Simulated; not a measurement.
## Na2H2SO (built on the sites of a database entry of NaHO): a soft mode frozen in

Which phase does Na2H2SO (built on the sites of a database entry of NaHO) fall into along its unstable mode, and how much energy does it gain?

Calculated with an electronic-structure code; DFT PBEsol, scalar-relativistic, plane waves, PAW.

The structure was built from a prototype and need not be the compound's stable phase.

## 1. Set-up

The structure is orthorhombic, space group Amm2 (No. 38). Conventional cell: a = 3.773 Å, b = 3.814 Å, c = 11.841 Å, α = 90.00°, β = 90.00°, γ = 90.00°. Nearest to Na lie 1 O at 2.23 Å and 4 S at 2.76 Å. Nearest to Na lie 6 H at 2.53 to 2.85 Å and 4 O at 2.68 Å and 1 S at 2.90 Å. Nearest to H lie 1 O at 0.98 Å. Nearest to H lie 1 S at 1.36 Å and 2 H at 2.01 Å and 2 O at 2.52 Å and 2 Na at 2.53 Å. Nearest to S lie 3 H at 1.36 to 2.78 Å and 5 Na at 2.76 to 2.90 Å. O has 3 H at 0.98 to 2.52 Å and 5 Na at 2.23 to 2.68 Å nearest. Farther neighbours and most contacts between anions are not listed.

Coordinates:

```cif
data_structure
_symmetry_space_group_name_H-M 'P 1'
_symmetry_Int_Tables_number 1
_cell_length_a 6.2199
_cell_length_b 6.2199
_cell_length_c 3.7726
_cell_angle_alpha 90.000
_cell_angle_beta 90.000
_cell_angle_gamma 144.288
_cell_volume 85.19
loop_
_atom_site_label
_atom_site_type_symbol
_atom_site_fract_x
_atom_site_fract_y
_atom_site_fract_z
_atom_site_occupancy
Na1 Na 0.31987 0.68013 0.25000 1
Na2 Na 0.63172 0.36828 0.75000 1
H3 H 0.04931 0.95069 0.25000 1
H4 H 0.99092 0.00908 0.75000 1
S5 S 0.87645 0.12355 0.75000 1
O6 O 0.13172 0.86828 0.25000 1
```

## 2. Phonons on a q mesh

The cell comes from relaxations at this level that are not shown. Stability and thermal properties need the whole zone. Linear response on a 2×2×2 q mesh gives force constants as far as a supercell of that size would, and the tensors from the zone-centre run are typed in so that the long-range dipole term is interpolated apart.

input.yaml

```yaml
crystal:
  lattice:
    - [1.9071828163, -5.9202682505, 0.0]
    - [1.9071828163, 5.9202682505, 0.0]
    - [0.0, 0.0, 3.772592245]
  atoms:
    - { symbol: Na, position: [0.3198702215, 0.6801297785, 0.25] }
    - { symbol: Na, position: [0.6317228143, 0.3682771857, 0.75] }
    - { symbol: H, position: [0.0493096067, 0.9506903933, 0.25] }
    - { symbol: H, position: [0.9909204428, 0.0090795572, 0.75] }
    - { symbol: S, position: [0.8764542679, 0.1235457321, 0.75] }
    - { symbol: O, position: [0.1317226467, 0.8682773533, 0.25] }
kpoints:
  mp_grid: { grid: [6, 6, 6] }
hamiltonian:
  xc: pbesol
scf:
  occupations: { method: fixed }
output:
  eigenvalues: true
phonons:
  method: dfpt
  qmesh: [2, 2, 2]
  temperatures: { t_max: 1000, t_step: 50 }
  qpath:
    path:
      - [[0.0, 0.0, 0.0], [-0.5, 0.5, 0.0], [-0.7240557, 0.2759443, 0.0]]
      - [[-0.2759443, -0.2759443, 0.0], [0.0, 0.0, 0.0], [0.0, 0.0, -0.5], [-0.2759443, -0.2759443, -0.5]]
      - [[-0.7240557, 0.2759443, -0.5], [-0.5, 0.5, -0.5], [-0.5, 0.5, 0.0]]
      - [[0.0, 0.0, 0.0], [-0.5, 0.0, 0.0], [-0.5, 0.0, -0.5], [0.0, 0.0, -0.5], [-0.5, 0.5, -0.5]]
    npoints: 10
  non_analytic_term:
    high_frequency_dielectric_tensor: [[2.8888, 0.0, 0.0], [0.0, 2.802, 0.0], [0.0, 0.0, 3.117]]
    born_effective_charges:
      - { species: Na, tensor: [[1.0585, 0.0, 0.0], [0.0, 0.9631, 0.0], [0.0, 0.0, 1.04]] }
      - { species: Na, tensor: [[1.1236, 0.0, 0.0], [0.0, 1.3071, 0.0], [0.0, 0.0, 1.0266]] }
      - { species: H, tensor: [[0.1482, 0.0, 0.0], [0.0, 0.2224, 0.0], [0.0, 0.0, 0.4872]] }
      - { species: H, tensor: [[0.0465, 0.0, 0.0], [0.0, 0.2066, 0.0], [0.0, 0.0, 0.293]] }
      - { species: S, tensor: [[-1.1288, 0.0, 0.0], [0.0, -1.1133, 0.0], [0.0, 0.0, -1.2504]] }
      - { species: O, tensor: [[-1.248, 0.0, 0.0], [0.0, -1.5859, 0.0], [0.0, 0.0, -1.5965]] }
    source: "zone-centre run at this cell"
```

On the command line:

```sh
dft run input.yaml --threads 8 --pin off --max-ram 14336MiB --backend cpu --events-out ev --progress --plain --runs-dir out
```

Numbers of over 12 decimals in the logs are rounded to 6 here.

Output:

```text
Warning: phonons: the dynamical matrix that this run interpolates holds no multipole term above the dipole-dipole one, and a site of this crystal is no centre of inversion, so its interpolated transverse optical and acoustic branches and sound speeds can stay off near Gamma, and the density of states and the thermodynamics with them. What a run solves at a wave vector of phonons.qpoints, Gamma apart, where the deck admits one, is free of this, and under fd what a larger phonons.supercell samples
Engine: dft, aarch64-unknown-linux-gnu
Pseudopotentials: kind: paw
Pseudopotential: Na, paw, valence charge 9, recommended cutoff 420 eV (normal), Na.paw
Pseudopotential: H, paw, valence charge 1, recommended cutoff 420 eV (normal), H.paw
Pseudopotential: S, paw, valence charge 6, recommended cutoff 420 eV (normal), S.paw
Pseudopotential: O, paw, valence charge 6, recommended cutoff 420 eV (normal), O.paw
Functional definition: PBEsol
  exchange = pbesol_x
  correlation = pbesol_c
Crystal: 6 atoms, lattice volume = 85.193 Å³
Basis set: ecut = 420 eV, 1673 PW (Γ), exchange–correlation on 90×90×60 points (8 copies of the dense FFT grid, shifted against one another)
Bands: 22, of which v1, the nominal top of the filled ones, is band 16 counted from 1 (15 counted from 0)
Symmetry: 4 space group operations
k-points: 52 of 216 (time reversal used)
Non-local potential: Na, projectors of the file, l = 0: 3, l = 1: 2, l = 2: 1
Non-local potential: H, projectors of the file, l = 0: 2, l = 1: 1
Non-local potential: S, projectors of the file, l = 0: 2, l = 1: 2, l = 2: 2
Non-local potential: O, projectors of the file, l = 0: 2, l = 1: 2, l = 2: 1
PAW form: soft (Blöchl's): semilocal exchange-correlation on the pseudo side does not see the compensation charge
PAW frozen core: Na, regenerated for the run's functional, and the local potential with it (the file was generated under x = pbe(κ = 0.804, μ = 0.219515), c = pbe(β = 0.066725))
PAW frozen core: S, regenerated for the run's functional, and the local potential with it (the file was generated under x = pbe(κ = 0.804, μ = 0.219515), c = pbe(β = 0.066725))
PAW frozen core: O, regenerated for the run's functional, and the local potential with it (the file was generated under x = pbe(κ = 0.804, μ = 0.219515), c = pbe(β = 0.066725))
PAW one-centre angular grid: Na, 110 points (default); XC on 64 Gauss nodes
PAW one-centre angular grid: H, 110 points (default); XC on 64 Gauss nodes
PAW one-centre angular grid: S, 110 points (default); XC on 64 Gauss nodes
PAW one-centre angular grid: O, 110 points (default); XC on 64 Gauss nodes
Initial density: superposition of atomic densities (neutral atoms: chi_scale 0, normalization atom), corrected by the library's trained network
Initial wavefunctions: pseudopotential atomic-orbital guess
Functional: x = pbesol(κ = 0.804, μ = 0.123457), c = pbesol(β = 0.046)
SCF iter   1: F=—  HF=-4431.927280 eV  |F-HF|=—  |Δ(HF+E_count)|=         —  Δρ=8.36e-3  dr2=5.37e-2  ethr=1.77e-3  ⟨swp⟩=4.9  Hψ=4756  notcnv=0  defer=203
preconditioner: auto → Resta (q_TF=auto, 2.317 Å⁻¹)  ε∞=3.0  [insulator: Δε(μ)=2.247 eV  Ē_g=10.542 eV  n_scr=18 (ndim 8)  ℏωp=15.1 eV  f_vac=0.067  ε∞_Penn≈3.0]
SCF iter   2: F=—  HF=-4431.913874 eV  |F-HF|=—  |Δ(HF+E_count)|=   1.34e-2  Δρ=3.61e-3  dr2=7.70e-3  ethr=1.68e-4  ⟨swp⟩=2.0  Hψ=2080  notcnv=0  defer=208
SCF iter   3: F=—  HF=-4431.912287 eV  |F-HF|=—  |Δ(HF+E_count)|=   1.59e-3  Δρ=1.36e-3  dr2=1.80e-3  ethr=2.41e-5  ⟨swp⟩=2.0  Hψ=1587  notcnv=0  defer=208
SCF iter   4: F=—  HF=-4431.911967 eV  |F-HF|=—  |Δ(HF+E_count)|=   3.21e-4  Δρ=4.23e-4  dr2=2.40e-4  ethr=5.62e-6  ⟨swp⟩=2.3  Hψ=1454  notcnv=0  defer=208
SCF iter   5: F=—  HF=-4431.911930 eV  |F-HF|=—  |Δ(HF+E_count)|=   3.62e-5  Δρ=8.22e-5  dr2=1.83e-5  ethr=7.50e-7  ⟨swp⟩=2.6  Hψ=1683  notcnv=0  defer=120
SCF iter   6: F=—  HF=-4431.911932 eV  |F-HF|=—  |Δ(HF+E_count)|=   1.24e-6  Δρ=1.99e-5  dr2=3.94e-7  ethr=5.73e-8  ⟨swp⟩=2.1  Hψ=1434  notcnv=0  defer=77
SCF iter   7: F=—  HF=-4431.911933 eV  |F-HF|=—  |Δ(HF+E_count)|=   1.22e-6  Δρ=4.93e-6  dr2=2.46e-8  ethr=1.23e-9  ⟨swp⟩=2.0  Hψ=1792  notcnv=0  defer=77
SCF iter   8: F=—  HF=-4431.911933 eV  |F-HF|=—  |Δ(HF+E_count)|=   3.15e-8  Δρ=1.26e-6  dr2=1.75e-9  ethr=7.70e-11  ⟨swp⟩=2.3  Hψ=1797  notcnv=0  defer=77
SCF iter   9: F=—  HF=-4431.911933 eV  |F-HF|=—  |Δ(HF+E_count)|=   1.76e-9  Δρ=4.15e-7  dr2=2.24e-10  ethr=5.48e-12  ⟨swp⟩=3.0  Hψ=2099  notcnv=0  defer=77
SCF iter  10: F=—  HF=-4431.911933 eV  |F-HF|=—  |Δ(HF+E_count)|=  2.06e-10  Δρ=1.15e-7  dr2=1.41e-11  ethr=1.00e-12  ⟨swp⟩=3.0  Hψ=1891  notcnv=0  defer=77
SCF iter  11: F=-4431.911933 eV  HF=-4431.911933 eV  |F-HF|=0.00e0  |Δ(HF+E_count)|=  1.09e-11  Δρ=5.58e-8  dr2=1.88e-12  ethr=1.00e-12  ⟨swp⟩=10.8  Hψ=6275  notcnv=0
SCF 1 converged in 11 iterations: F = -4431.911933 eV  dr2 = 1.88e-12
  greatest PAW one-centre occupation: 0.999 electrons in one spin orbital (limit 2), on the Na atom at site 0 (counted from 0), in its partial waves of l = 0
NSCF: frozen V_eff on 52 k-points
NSCF: frozen V_eff on 52 k-points
DFPT response loops at q = (0, 0, 0) (fractional): preconditioner auto → Resta (q_TF=auto, 2.317 Å⁻¹)  ε∞=5.2 (no band partly filled); β = 1.00, the filter's whole step (`scf.mixing.beta` (0.50) is not read by the response loops at its default; to damp them type it under 1.00, their step now; it binds the ground state too); Broyden in place of MSR1
NSCF: frozen V_eff on 104 k-points
DFPT response loops at q = (0, 0, -0.5) (fractional): mixed as the last ones told, above
NSCF: frozen V_eff on 160 k-points
DFPT response loops at q = (0, -0.5, 0) (fractional): mixed as the last ones told, above
NSCF: frozen V_eff on 160 k-points
DFPT response loops at q = (0, -0.5, -0.5) (fractional): mixed as the last ones told, above
NSCF: frozen V_eff on 104 k-points
DFPT response loops at q = (-0.5, -0.5, 0) (fractional): mixed as the last ones told, above
NSCF: frozen V_eff on 104 k-points
DFPT response loops at q = (-0.5, -0.5, -0.5) (fractional): mixed as the last ones told, above
SCF converged after 11 iterations
Free energy (F): -4431.911933 eV
Harris-Foulkes:  -4431.911933 eV  (|F-HF|=0.00e0)
Internal energy: -4431.911933 eV  (E = F + TS)
E sigma→0 (E₀):  -4431.911933 eV
Fermi energy:    2.358686 eV
--- Per-component energies (eV) ---
  E_band       = -481.651756
  E_kinetic    = 551.384008
  E_local      = -3255.559614  (includes V_loc(G=0)·N_el)
  E_nonlocal   = 312.016021
  E_hartree    = 1167.086257
  E_xc         = -264.085793
  E_vxc        = -303.921811  (∫ρ·V_xc dr)
  E_paw        = -1244.389698  (= ΣΔE_a)
  E_vpaw       = -119.742905  (= ΣTr[D̂ρ^β])
  E_aug_tail   = 0.000017  (compensation charges beyond the density's cutoff)
  E_ewald      = -1698.569758
  E_core_change = 0.206625  (= ΣΔE_core)
  E_smearing   = -0.000000  (= −TS)
  E_closure    = -0.000000  (closes the sum)
  Σ components = -4431.911933   (vs F -4431.911933, Δ=0.00e0)
--- Band table (eV; the first three rows and the last of 52) ---
  k-point 0: bands = [... 12 lower, 1.1106, 1.2103, 2.0940, 2.2816, 4.5656, 6.7394, 9.1264, 10.3273, ... 2 higher]
  k-point 1: bands = [... 12 lower, 0.8379, 1.2211, 1.5123, 2.1353, 5.1489, 7.2314, 9.6036, 9.9963, ... 2 higher]
  k-point 2: bands = [... 12 lower, 0.3243, 0.5046, 1.2425, 2.2213, 6.2374, 7.7480, 9.1189, 9.5982, ... 2 higher]
  k-point 51: bands = [... 12 lower, 0.2601, 0.7480, 1.2529, 2.2643, 6.4989, 7.0325, 8.8833, 9.8145, ... 2 higher]
--- Phonons (Γ-DFPT): 18 representative perturbations + reference (Σ response iterations 64) ---
  ASR residual: 1.258e-3 → 0.000e0 eV/Å²; symmetrization residual: 1.284e-6 eV/Å²
  ASR residual per site (eV/Å²): 1.26e-3 3.00e-4 2.16e-5 5.66e-6 1.09e-4 9.66e-4
  Γ frequencies (cm⁻¹): -416.48 -93.37 -59.68 -54.31 0.00 0.00 0.00 76.85 138.70 204.24 230.98 231.51 300.42 344.48 578.58 701.63 2565.87 3627.97
--- Phonons (arbitrary-q DFPT): 6 irreducible q on the 2×2×2 mesh ---
  q = [0.0000, 0.0000, 0.0000] (star 1, of the zone-centre solve; hermiticity 5.13e-8, symmetrization 6.62e-15): -416.48 -93.37 -59.68 -54.31 -0.00 0.00 0.00 76.85 138.70 204.24 230.98 231.51 300.42 344.48 578.58 701.63 2565.87 3627.97
  q = [0.0000, 0.0000, -0.5000] (star 1, 18 solved perturbations on 52 of 216 k-point pairs; hermiticity 4.64e-8, symmetrization 9.67e-14): -131.66 -84.07 -66.13 101.11 118.70 126.22 152.95 180.94 185.27 186.75 235.23 246.12 304.93 365.90 560.44 646.73 2557.96 3624.07
  q = [0.0000, -0.5000, 0.0000] (star 2, 18 solved perturbations on 80 of 216 k-point pairs; hermiticity 4.06e-8, symmetrization 4.13e-14): -415.27 -49.74 34.74 57.09 104.97 122.47 138.78 158.45 177.92 183.86 202.50 240.37 295.22 387.31 640.27 689.40 2563.55 3626.05
  q = [0.0000, -0.5000, -0.5000] (star 2, 18 solved perturbations on 80 of 216 k-point pairs; hermiticity 5.35e-8, symmetrization 1.02e-14): -77.41 -62.16 -52.95 71.11 100.46 118.05 129.93 135.78 188.52 211.33 258.96 261.66 290.13 414.74 603.53 639.23 2556.00 3622.96
  q = [-0.5000, -0.5000, 0.0000] (star 1, 18 solved perturbations on 52 of 216 k-point pairs; hermiticity 4.23e-8, symmetrization 1.04e-13): -404.40 -74.97 -61.25 -57.13 50.89 72.77 77.36 88.09 159.95 199.73 226.89 231.15 317.64 358.94 590.62 688.09 2567.93 3630.55
  q = [-0.5000, -0.5000, -0.5000] (star 1, 18 solved perturbations on 52 of 216 k-point pairs; hermiticity 4.68e-8, symmetrization 1.11e-13): -119.71 -65.65 21.84 80.43 108.93 113.40 125.13 185.96 194.75 210.55 228.77 267.81 345.93 354.75 557.85 674.59 2557.46 3624.03
  sum rule: each row above includes the acoustic sum rule's correction from the zone centre's row sums; it moved no ω² by more than (4.05 cm⁻¹)²
  mesh force constants: q→R imaginary residual 8.36e-19; ASR residual 1.258e-3 → 0.000e0 eV/Å²; symmetrization residual 4.974e-14 eV/Å²
  interpolated dispersion: 115 rows × 18 modes
  density of states and harmonic sums: on the 18×18×16 q-mesh, interpolated from the force constants of a 2×2×2 supercell (with the dipole–dipole term of supplied tensors)
  largest difference from the sums on the solved wave vectors: F 9.75e-2 eV, S 1.42e-4 and C_V 4.47e-5 eV/K
  zero-point energy: 0.591178 eV/cell   skipped modes (ω ≤ 0): 2232, of them read as no rigid motion or as one in doubt: 2229 (2.731e0 modes/cell left out, lowest -417.06 cm⁻¹)   left out of the sums: 1.52e-1 of the cell's modes: C_V's classical limit lies that fraction below 3 k_B per atom; for a crystal, a wire or a layer, F and S can be off by more, and a phonons.interpolated_qmesh denser along its periods is the remedy for the sampling
```

Wall time 3.5 min (8 threads of Arm Neoverse V1, shared host); peak memory 0.85 GiB.

Numbers from this step:

| Item | Value |
| --- | --- |
| gap on the k-mesh | 2.207 eV |
| volume per atom | 14.20 Å³ |
| sum-rule residual before enforcement | 0.001258 eV/Å² |
| lowest frequency on the path | -417.1 cm⁻¹ |
| point group | mm2 |
| highest frequency on the path or at a solved wavevector | 3631 cm⁻¹ |
| highest optical mode at the zone centre (no LO-TO term) | 3628 cm⁻¹ |
| lowest optical zone-centre mode | -416.5 cm⁻¹ |
| lowest mode on the q mesh (acoustic modes at Γ apart) | -416.5 cm⁻¹ |

Frequencies (cm⁻¹) solved at each irreducible wavevector; negative means imaginary. Frequencies by wavevector, by row:

```csv
q in reciprocal lattice units,star,mode 1,mode 2,mode 3,mode 4,mode 16,mode 17,mode 18
0 0 0,1,-416.5,-93.4,-59.7,-54.3,701.6,2566,3628
0 0 -0.5,1,-131.7,-84.1,-66.1,101.1,646.7,2558,3624
0 -0.5 0,2,-415.3,-49.7,34.7,57.1,689.4,2564,3626
0 -0.5 -0.5,2,-77.4,-62.2,-53,71.1,639.2,2556,3623
-0.5 -0.5 0,1,-404.4,-75,-61.2,-57.1,688.1,2568,3631
-0.5 -0.5 -0.5,1,-119.7,-65.7,21.8,80.4,674.6,2558,3624
```

Interpolated from a 2×2×2 q mesh, rough between the solved points, with the LO-TO term (at Γ the limit along the path; where Γ stands inside the path, tables give the limit on arrival). Phonon branches along the path, in cm⁻¹:

```csv
point,branch 1,branch 2,branch 3,branch 4,branch 15,branch 16,branch 17,branch 18
Γ,-416,-93,-60,-54,579,702,2568,3631
halfway,-411,-86,-61,-57,585,695,2568,3631
Y,-404,-75,-61,-57,591,688,2568,3630
halfway,-408,-58,43,62,614,687,2566,3628
C0,-414,-51,39,66,640,688,2564,3626
jump to Σ0,-414,-51,39,66,640,688,2564,3626
halfway,-417,-55,36,39,616,696,2564,3627
Γ,-416,-93,-60,0,584,702,2566,3628
halfway,-270,-87,-59,67,570,688,2562,3626
Z,-132,-84,-66,101,560,647,2558,3624
halfway,-122,-62,43,81,587,638,2557,3623
A0,-90,-63,17,71,602,642,2556,3623
jump to E0,-90,-63,17,71,602,642,2556,3623
halfway,-118,-50,53,73,577,662,2557,3624
T,-120,-66,22,80,558,675,2558,3624
halfway,-264,-62,-36,76,576,687,2562,3627
Y,-404,-75,-61,-57,591,688,2568,3630
jump to Γ,-416,-93,-60,0,584,702,2566,3628
halfway,-416,-56,-15,43,612,696,2565,3627
S,-415,-50,35,57,640,689,2564,3626
halfway,-299,-48,14,79,622,670,2560,3624
R,-77,-62,-53,71,604,639,2556,3623
halfway,-123,-62,47,82,583,642,2557,3624
Z,-132,-84,-66,101,560,647,2558,3624
halfway,-125,-66,-60,92,559,661,2558,3624
T,-120,-66,22,80,558,675,2558,3624
```

Symmetry leaves 6 wavevectors to solve. The lowest mode among them, the acoustic zeros apart, lies at Γ and is imaginary, 416.5i cm⁻¹, so the energy falls along it.

## 3. The mode frozen in, largest atomic shift 0 Å

The mode followed lies at q = (0, -0.5, 0) with frequency 415.3i cm⁻¹, one of the unstable modes though not the softest. At small amplitude the distorted cell has space group no. 7 by a symmetry search on the positions. The undistorted cell that holds it gives the zero of energy on the same k mesh.

System of this step: Na2H2SO (built on the sites of a database entry of NaHO). It takes space group Amm2 (No. 38, orthorhombic). Conventional cell: a = 3.773 Å, b = 3.814 Å, c = 11.841 Å, α = 90.00°, β = 90.00°, γ = 90.00°. Na has 1 O at 2.23 Å and 4 S at 2.76 Å nearest. Nearest to Na lie 6 H at 2.53 to 2.85 Å and 4 O at 2.68 Å and 1 S at 2.90 Å. Nearest to H lie 1 O at 0.98 Å. Nearest to H lie 1 S at 1.36 Å and 2 H at 2.01 Å and 2 O at 2.52 Å and 2 Na at 2.53 Å. S has 3 H at 1.36 to 2.78 Å and 5 Na at 2.76 to 2.90 Å nearest. O has 3 H at 0.98 to 2.52 Å and 5 Na at 2.23 to 2.68 Å nearest. Farther neighbours and most contacts between anions are not listed.

input.yaml

```yaml
crystal:
  lattice:
    - [0.0, 0.0, 3.772592245]
    - [1.9071828163, -5.9202682505, 0.0]
    - [7.6287312653, 0.0, 0.0]
  atoms:
    - { symbol: Na, position: [0.25, 0.6397404429, 0.3400648893] }
    - { symbol: Na, position: [0.25, 0.6397404429, 0.8400648893] }
    - { symbol: Na, position: [0.75, 0.2634456286, 0.1841385929] }
    - { symbol: Na, position: [0.75, 0.2634456286, 0.6841385929] }
    - { symbol: H, position: [0.25, 0.0986192135, 0.4753451966] }
    - { symbol: H, position: [0.25, 0.0986192135, 0.9753451966] }
    - { symbol: H, position: [0.75, 0.9818408856, 0.0045397786] }
    - { symbol: H, position: [0.75, 0.9818408856, 0.5045397786] }
    - { symbol: S, position: [0.75, 0.7529085359, 0.061772866] }
    - { symbol: S, position: [0.75, 0.7529085359, 0.561772866] }
    - { symbol: O, position: [0.25, 0.2634452933, 0.4341386767] }
    - { symbol: O, position: [0.25, 0.2634452933, 0.9341386767] }
kpoints:
  mp_grid: { grid: [6, 4, 4] }
hamiltonian:
  xc: pbesol
scf:
  occupations: { method: gaussian, width: 0.02 }
output:
  forces: true
  stress: true
  eigenvalues: true
```

Output:

```text
[...]
Crystal: 12 atoms, lattice volume = 170.386 Å³
Basis set: ecut = 420 eV, 3345 PW (Γ), exchange–correlation on 54×90×108 points (8 copies of the dense FFT grid, shifted against one another)
Bands: 44, of which v1, the nominal top of the filled ones, is band 32 counted from 1 (31 counted from 0)
Symmetry: 4 space group operations
[...]
k-points: 40 of 96 (time reversal used)
[...]
k-point 0: bands = [... 28 lower, 1.2103, 2.0936, 2.2813, 2.3583, 4.5655, 6.5566, 6.7393, 7.2734, ... 4 higher]
  k-point 1: bands = [... 28 lower, 1.1744, 1.6772, 2.2913, 2.3457, 4.8997, 6.2619, 6.9892, 7.3823, ... 4 higher]
  k-point 2: bands = [... 28 lower, 1.1483, 1.1483, 2.3172, 2.3172, 5.5839, 5.5839, 7.3862, 7.3862, ... 4 higher]
  k-point 39: bands = [... 28 lower, 0.9229, 0.9229, 1.2920, 1.2920, 7.2604, 7.2604, 7.3074, 7.3074, ... 4 higher]
[key lines of the parts left out:]
SCF converged after 8 iterations
Free energy (F): -8863.824336 eV
Fermi energy:    3.462020 eV
P = ⅓ Tr σ = -0.0018 GPa (-0.018 kbar)
```

The job ended after 3.5 s (8 threads; peak memory 0.66 GiB).

This step gave:

* pressure: -0.001813 GPa
* energy from the undistorted cell: 0 meV/atom

At this level the gap is 2.21 eV on the k-mesh of the self-consistent run, which can miss the band edges.

[end of part 1 of 3]

[Logs are printed without paths, hosts, clocks, repeated set-up lines and the standing remarks that a program may print on its own settings, such as how far it seeks lower states.]

[Hosts, paths, dates, database ids (printed as entryN), source tags and the programs' standing remarks are cut or masked in the printed files.]
